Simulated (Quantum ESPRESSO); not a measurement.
# 1T-MnCl2, 1 layer: cutoff convergence, part 2 of 4

Wanted: the cheapest sound input for 1T-MnCl2, 1 layer, from a series that sets result against time.

Quantum ESPRESSO 7.5; plane-wave DFT, PBE, SPMS norm-conserving pseudopotentials.

So far. Step 2 (Self-consistent run: ecutwfc 90 Ry, ecutrho 360 Ry): Inside the slab this potential holds the local part of the pseudopotentials, which can be repulsive at the nuclei; only its value in the vacuum has a meaning of its own.

### Step 3. SCF with pw.x: ecutwfc 75 Ry, ecutrho 300 Ry

File c1.in:

```
&control
  prefix = 'c1'
  outdir = './out'
  pseudo_dir = './pseudo'
  calculation = 'scf'
  tprnfor = .true.
/
&system
  ibrav = 0
  nat = 3
  ntyp = 2
  ecutwfc = 75
  ecutrho = 300
  occupations = 'smearing'
  smearing = 'fd'
  degauss = 0.004
  assume_isolated = 'esm'
  esm_bc = 'bc1'
  nspin = 2
  starting_magnetization(2) = 0.67
/
&electrons
  conv_thr = 1e-07
  mixing_beta = 0.4
  electron_maxstep = 120
  mixing_mode = 'local-TF'
/
ATOMIC_SPECIES
  Cl  35.4500  17_Cl_7_1.9_1.9_pbe_n_v1.0.upf
  Mn  54.9380  25_Mn_15_1.8_2.3_pbe_n_v1.0.upf
CELL_PARAMETERS angstrom
  3.72000000000000 0.00000000000000 0.00000000000000
  -1.86000000000000 3.22161450207811 0.00000000000000
  0.00000000000000 0.00000000000000 18.95873454046228
ATOMIC_POSITIONS crystal
  Cl  0.666666666667 0.333333333333 -0.051657839722
  Mn  0.000000000000 0.000000000000 0.000000000000
  Cl  0.333333333333 0.666666666667 0.051657839722
K_POINTS automatic
  6 6 1 0 0 0
```

Run with:

```console
> OMP_NUM_THREADS=1 mpirun -n 4 pw.x -nk 2 -in c1.in > c1.out
```

What it wrote:

```text
[banner, memory and clock lines left out]
Program PWSCF v.7.5 starts
[...]
Message from routine setup:
[...]
number of electrons       =        29.00
     number of Kohn-Sham states=           19
     kinetic-energy cutoff     =      75.0000  Ry
     charge density cutoff     =     300.0000  Ry
[...]
number of k points=     7  Fermi-Dirac smearing, width (Ry)=  0.0040
[...]
Dense  grid:   134771 G-vectors     FFT dimensions: (  40,  40, 200)
[...]
negative rho (up, down):  5.868E-06 1.281E-06
     Starting wfcs are   18 randomized atomic wfcs +    1 random wfcs
[...]
negative rho (up, down):  2.155E-06 1.898E-06
[...]
estimated scf accuracy    <       0.74403279 Ry
     total magnetization       =     5.00 Bohr mag/cell
     absolute magnetization    =     5.00 Bohr mag/cell
[...]
negative rho (up, down):  1.058E-08 1.096E-08
[...]
estimated scf accuracy    <       0.29272225 Ry
     total magnetization       =     5.00 Bohr mag/cell
     absolute magnetization    =     5.00 Bohr mag/cell
[...]
estimated scf accuracy    <       0.02020295 Ry
     total magnetization       =     5.00 Bohr mag/cell
     absolute magnetization    =     5.00 Bohr mag/cell
[...]
estimated scf accuracy    <       0.02739702 Ry
     total magnetization       =     5.00 Bohr mag/cell
     absolute magnetization    =     5.00 Bohr mag/cell
[...]
negative rho (up, down):  1.832E-04 1.852E-04
[...]
estimated scf accuracy    <       0.02495603 Ry
     total magnetization       =     5.00 Bohr mag/cell
     absolute magnetization    =     5.00 Bohr mag/cell
[...]
estimated scf accuracy    <       0.23264958 Ry
     total magnetization       =     5.00 Bohr mag/cell
     absolute magnetization    =     5.00 Bohr mag/cell
[...]
estimated scf accuracy    <       0.02533420 Ry
     total magnetization       =     5.00 Bohr mag/cell
     absolute magnetization    =     5.00 Bohr mag/cell
[...]
estimated scf accuracy    <       0.00505424 Ry
     total magnetization       =     5.00 Bohr mag/cell
     absolute magnetization    =     5.00 Bohr mag/cell
[...]
estimated scf accuracy    <       0.00091920 Ry
     total magnetization       =     5.00 Bohr mag/cell
     absolute magnetization    =     5.00 Bohr mag/cell
[...]
estimated scf accuracy    <       0.00151461 Ry
     total magnetization       =     5.00 Bohr mag/cell
     absolute magnetization    =     5.00 Bohr mag/cell
[...]
negative rho (up, down):  1.638E-06 2.521E-05
[...]
estimated scf accuracy    <       0.00648964 Ry
     total magnetization       =     5.00 Bohr mag/cell
     absolute magnetization    =     5.00 Bohr mag/cell
[...]
negative rho (up, down):  0.000E+00 9.108E-07
[...]
estimated scf accuracy    <       0.00124098 Ry
     total magnetization       =     5.00 Bohr mag/cell
     absolute magnetization    =     5.00 Bohr mag/cell
[...]
estimated scf accuracy    <       0.00115398 Ry
     total magnetization       =     5.00 Bohr mag/cell
     absolute magnetization    =     5.00 Bohr mag/cell
[...]
negative rho (up, down):  2.720E-04 3.217E-04
[...]
estimated scf accuracy    <       0.00010151 Ry
     total magnetization       =     5.00 Bohr mag/cell
     absolute magnetization    =     5.00 Bohr mag/cell
[...]
negative rho (up, down):  2.109E-04 2.553E-04
[...]
estimated scf accuracy    <       0.00039084 Ry
     total magnetization       =     5.00 Bohr mag/cell
     absolute magnetization    =     5.00 Bohr mag/cell
[...]
negative rho (up, down):  1.456E-04 1.710E-04
[...]
estimated scf accuracy    <       0.00022796 Ry
     total magnetization       =     5.00 Bohr mag/cell
     absolute magnetization    =     5.00 Bohr mag/cell
[...]
negative rho (up, down):  1.673E-04 1.903E-04
[...]
estimated scf accuracy    <       0.00008583 Ry
     total magnetization       =     5.00 Bohr mag/cell
     absolute magnetization    =     5.00 Bohr mag/cell
[...]
negative rho (up, down):  7.325E-05 8.319E-05
[...]
estimated scf accuracy    <       0.00001665 Ry
     total magnetization       =     5.00 Bohr mag/cell
     absolute magnetization    =     5.00 Bohr mag/cell
[...]
negative rho (up, down):  4.114E-05 4.785E-05
[...]
estimated scf accuracy    <       0.00000123 Ry
     total magnetization       =     5.00 Bohr mag/cell
     absolute magnetization    =     5.00 Bohr mag/cell
[...]
negative rho (up, down):  2.674E-05 3.196E-05
[...]
estimated scf accuracy    <       0.00000135 Ry
     total magnetization       =     5.00 Bohr mag/cell
     absolute magnetization    =     5.00 Bohr mag/cell
[...]
negative rho (up, down):  1.670E-06 2.510E-06
[...]
estimated scf accuracy    <       0.00000223 Ry
     total magnetization       =     5.00 Bohr mag/cell
     absolute magnetization    =     5.00 Bohr mag/cell
[...]
the Fermi energy is    -4.5566 ev
!    total energy              =    -277.07038070 Ry
     estimated scf accuracy    <       0.00000005 Ry
     smearing contrib. (-TS)   =      -0.00000028 Ry
     internal energy E=F+TS    =    -277.07038041 Ry
[...]
one-electron contribution =     322.46439468 Ry
     hartree contribution      =    -164.10003204 Ry
     xc contribution           =     -52.20634955 Ry
     ewald contribution        =    -383.22839350 Ry
     total magnetization       =     5.00 Bohr mag/cell
     absolute magnetization    =     5.00 Bohr mag/cell
     convergence has been achieved in  22 iterations
[...]
Total force =     0.179650     Total SCF correction =     0.000629
[...]
```

It took 74 s on 4 MPI ranks of Arm Neoverse V1, shared host; peak memory 0.56 GiB; 4.9 min of CPU time.

Read from the output:

| Property | Result |
| --- | --- |
| free energy | -3769.7346 eV |
| site moments | 0.1499, 4.166, 0.1499 μB |

The program's own clock; routines nest. Time by routine:

```csv
routine,wall time (s),calls
PWSCF,73.4,1
electrons,72.06,1
c_bands,55.17,22
cegterg,50.97,154
h_psi,42.92,1294
fftw,38.87,26812
vloc_psi,37.46,1294
mix_rho,8.53,22
sum_band,5.38,22
ffts,5.1,2399
v_of_rho,2.73,23
calbec,2.72,1322
add_vuspsi,2.71,1294
h_psi:calbec,2.62,1294
```

Counted from each run's own zero (the Fermi level), the vacuum level differs from the first run's by -0 meV.

### Step 4. SCF with pw.x: ecutwfc 60 Ry, ecutrho 240 Ry

c2.in, as its differences from the input of step 3:

```diff
@@ -1,3 +1,3 @@
 &control
-  prefix = 'c1'
+  prefix = 'c2'
   outdir = './out'
@@ -11,4 +11,4 @@
   ntyp = 2
-  ecutwfc = 75
-  ecutrho = 300
+  ecutwfc = 60
+  ecutrho = 240
   occupations = 'smearing'
```

Run with:

```console
> OMP_NUM_THREADS=1 mpirun -n 4 pw.x -nk 2 -in c2.in > c2.out
```

What it wrote:

```text
[banner, memory and clock lines left out]
Program PWSCF v.7.5 starts
[...]
Message from routine setup:
[...]
number of electrons       =        29.00
     number of Kohn-Sham states=           19
     kinetic-energy cutoff     =      60.0000  Ry
     charge density cutoff     =     240.0000  Ry
[...]
number of k points=     7  Fermi-Dirac smearing, width (Ry)=  0.0040
[...]
Dense  grid:    96291 G-vectors     FFT dimensions: (  36,  36, 180)
[...]
negative rho (up, down):  7.069E-05 1.275E-05
     Starting wfcs are   18 randomized atomic wfcs +    1 random wfcs
[...]
negative rho (up, down):  1.262E-07 2.582E-09
[...]
estimated scf accuracy    <       0.74866725 Ry
     total magnetization       =     5.00 Bohr mag/cell
     absolute magnetization    =     5.00 Bohr mag/cell
[...]
estimated scf accuracy    <       0.29058616 Ry
     total magnetization       =     5.00 Bohr mag/cell
     absolute magnetization    =     5.00 Bohr mag/cell
[...]
estimated scf accuracy    <       0.01009259 Ry
     total magnetization       =     5.00 Bohr mag/cell
     absolute magnetization    =     5.00 Bohr mag/cell
[...]
estimated scf accuracy    <       0.02300623 Ry
     total magnetization       =     5.00 Bohr mag/cell
     absolute magnetization    =     5.00 Bohr mag/cell
[...]
estimated scf accuracy    <       0.02286098 Ry
     total magnetization       =     5.00 Bohr mag/cell
     absolute magnetization    =     5.00 Bohr mag/cell
[...]
negative rho (up, down):  2.706E-07 2.463E-07
[...]
estimated scf accuracy    <       0.02854910 Ry
     total magnetization       =     5.00 Bohr mag/cell
     absolute magnetization    =     5.00 Bohr mag/cell
[...]
estimated scf accuracy    <       0.15777900 Ry
     total magnetization       =     5.00 Bohr mag/cell
     absolute magnetization    =     5.00 Bohr mag/cell
[...]
estimated scf accuracy    <       0.01870896 Ry
     total magnetization       =     5.00 Bohr mag/cell
     absolute magnetization    =     5.00 Bohr mag/cell
[...]
estimated scf accuracy    <       0.04801604 Ry
     total magnetization       =     5.00 Bohr mag/cell
     absolute magnetization    =     5.00 Bohr mag/cell
[...]
estimated scf accuracy    <       0.04157650 Ry
     total magnetization       =     5.00 Bohr mag/cell
     absolute magnetization    =     5.00 Bohr mag/cell
[...]
estimated scf accuracy    <       0.02904974 Ry
     total magnetization       =     5.00 Bohr mag/cell
     absolute magnetization    =     5.00 Bohr mag/cell
[...]
estimated scf accuracy    <       0.01130630 Ry
     total magnetization       =     5.00 Bohr mag/cell
     absolute magnetization    =     5.00 Bohr mag/cell
[...]
estimated scf accuracy    <       0.00427518 Ry
     total magnetization       =     5.00 Bohr mag/cell
     absolute magnetization    =     5.00 Bohr mag/cell
[...]
estimated scf accuracy    <       0.00454621 Ry
     total magnetization       =     5.00 Bohr mag/cell
     absolute magnetization    =     5.00 Bohr mag/cell
[...]
estimated scf accuracy    <       0.00526749 Ry
     total magnetization       =     5.00 Bohr mag/cell
     absolute magnetization    =     5.00 Bohr mag/cell
[...]
estimated scf accuracy    <       0.01499488 Ry
     total magnetization       =     5.00 Bohr mag/cell
     absolute magnetization    =     5.00 Bohr mag/cell
[...]
estimated scf accuracy    <       0.01600541 Ry
     total magnetization       =     5.00 Bohr mag/cell
     absolute magnetization    =     5.00 Bohr mag/cell
[...]
estimated scf accuracy    <       0.00029799 Ry
     total magnetization       =     5.00 Bohr mag/cell
     absolute magnetization    =     5.00 Bohr mag/cell
[...]
estimated scf accuracy    <       0.00181516 Ry
     total magnetization       =     5.00 Bohr mag/cell
     absolute magnetization    =     5.00 Bohr mag/cell
[...]
estimated scf accuracy    <       0.00043939 Ry
     total magnetization       =     5.00 Bohr mag/cell
     absolute magnetization    =     5.00 Bohr mag/cell
[...]
estimated scf accuracy    <       0.00226087 Ry
     total magnetization       =     5.00 Bohr mag/cell
     absolute magnetization    =     5.00 Bohr mag/cell
[...]
negative rho (up, down):  1.726E-04 2.344E-04
[...]
estimated scf accuracy    <       0.00124922 Ry
     total magnetization       =     5.00 Bohr mag/cell
     absolute magnetization    =     5.00 Bohr mag/cell
[...]
negative rho (up, down):  1.362E-04 1.848E-04
[...]
estimated scf accuracy    <       0.00017495 Ry
     total magnetization       =     5.00 Bohr mag/cell
     absolute magnetization    =     5.00 Bohr mag/cell
[...]
negative rho (up, down):  1.032E-04 1.358E-04
[...]
estimated scf accuracy    <       0.00010063 Ry
     total magnetization       =     5.00 Bohr mag/cell
     absolute magnetization    =     5.00 Bohr mag/cell
[...]
negative rho (up, down):  8.203E-05 1.113E-04
[...]
estimated scf accuracy    <       0.00001655 Ry
     total magnetization       =     5.00 Bohr mag/cell
     absolute magnetization    =     5.00 Bohr mag/cell
[...]
negative rho (up, down):  2.770E-05 4.617E-05
[...]
estimated scf accuracy    <       0.00001437 Ry
     total magnetization       =     5.00 Bohr mag/cell
     absolute magnetization    =     5.00 Bohr mag/cell
[...]
negative rho (up, down):  0.000E+00 6.422E-07
[...]
estimated scf accuracy    <       0.00001458 Ry
     total magnetization       =     5.00 Bohr mag/cell
     absolute magnetization    =     5.00 Bohr mag/cell
[...]
negative rho (up, down):  0.000E+00 8.431E-07
[...]
estimated scf accuracy    <       0.00000397 Ry
     total magnetization       =     5.00 Bohr mag/cell
     absolute magnetization    =     5.00 Bohr mag/cell
[...]
estimated scf accuracy    <       0.00000026 Ry
     total magnetization       =     5.00 Bohr mag/cell
     absolute magnetization    =     5.00 Bohr mag/cell
[...]
estimated scf accuracy    <       0.00000062 Ry
     total magnetization       =     5.00 Bohr mag/cell
     absolute magnetization    =     5.00 Bohr mag/cell
[...]
estimated scf accuracy    <       0.00000030 Ry
     total magnetization       =     5.00 Bohr mag/cell
     absolute magnetization    =     5.00 Bohr mag/cell
[...]
estimated scf accuracy    <       0.00000027 Ry
     total magnetization       =     5.00 Bohr mag/cell
     absolute magnetization    =     5.00 Bohr mag/cell
[...]
the Fermi energy is    -4.5567 ev
!    total energy              =    -277.05294042 Ry
     estimated scf accuracy    <       0.00000002 Ry
     smearing contrib. (-TS)   =      -0.00000028 Ry
     internal energy E=F+TS    =    -277.05294013 Ry
[...]
one-electron contribution =     322.54882507 Ry
     hartree contribution      =    -164.17984069 Ry
     xc contribution           =     -52.19353101 Ry
     ewald contribution        =    -383.22839351 Ry
     total magnetization       =     5.00 Bohr mag/cell
     absolute magnetization    =     5.00 Bohr mag/cell
     convergence has been achieved in  33 iterations
[...]
Total force =     0.180673     Total SCF correction =     0.000406
[...]
```

The job ended after 75 s (4 MPI ranks; peak memory 0.47 GiB).

Read from the output:

```
free energy  : -3769.4973 eV
site moments : 0.1502, 4.164, 0.1502 μB
```

The program's own clock; routines nest. Time by routine:

```csv
routine,wall time (s),calls
PWSCF,74.66,1
electrons,73.57,1
c_bands,55.79,33
cegterg,51.48,231
h_psi,44.15,1512
fftw,41.37,35909
vloc_psi,39.03,1512
mix_rho,8.36,33
sum_band,6.24,33
ffts,5.06,3194
v_of_rho,2.9,34
calbec,2.54,1540
add_vuspsi,2.52,1512
h_psi:calbec,2.47,1512
```

Counted from each run's own zero (the Fermi level), the vacuum level differs from the first run's by -0 meV.

(Part 2 of 4 ends here.)

[Logs are printed without paths, hosts, clocks, repeated set-up lines and the standing remarks that a program may print on its own settings, such as how far it seeks lower states.]

[Hosts, paths, dates, database ids (printed as entryN), source tags and the programs' standing remarks are cut or masked in the printed files.]

[Maps of the electrostatic potential energy from the unnamed code leave out the sawtooth potential of an applied field or a dipole correction, so their vacuum need not be flat; planar profiles and work functions include it.]
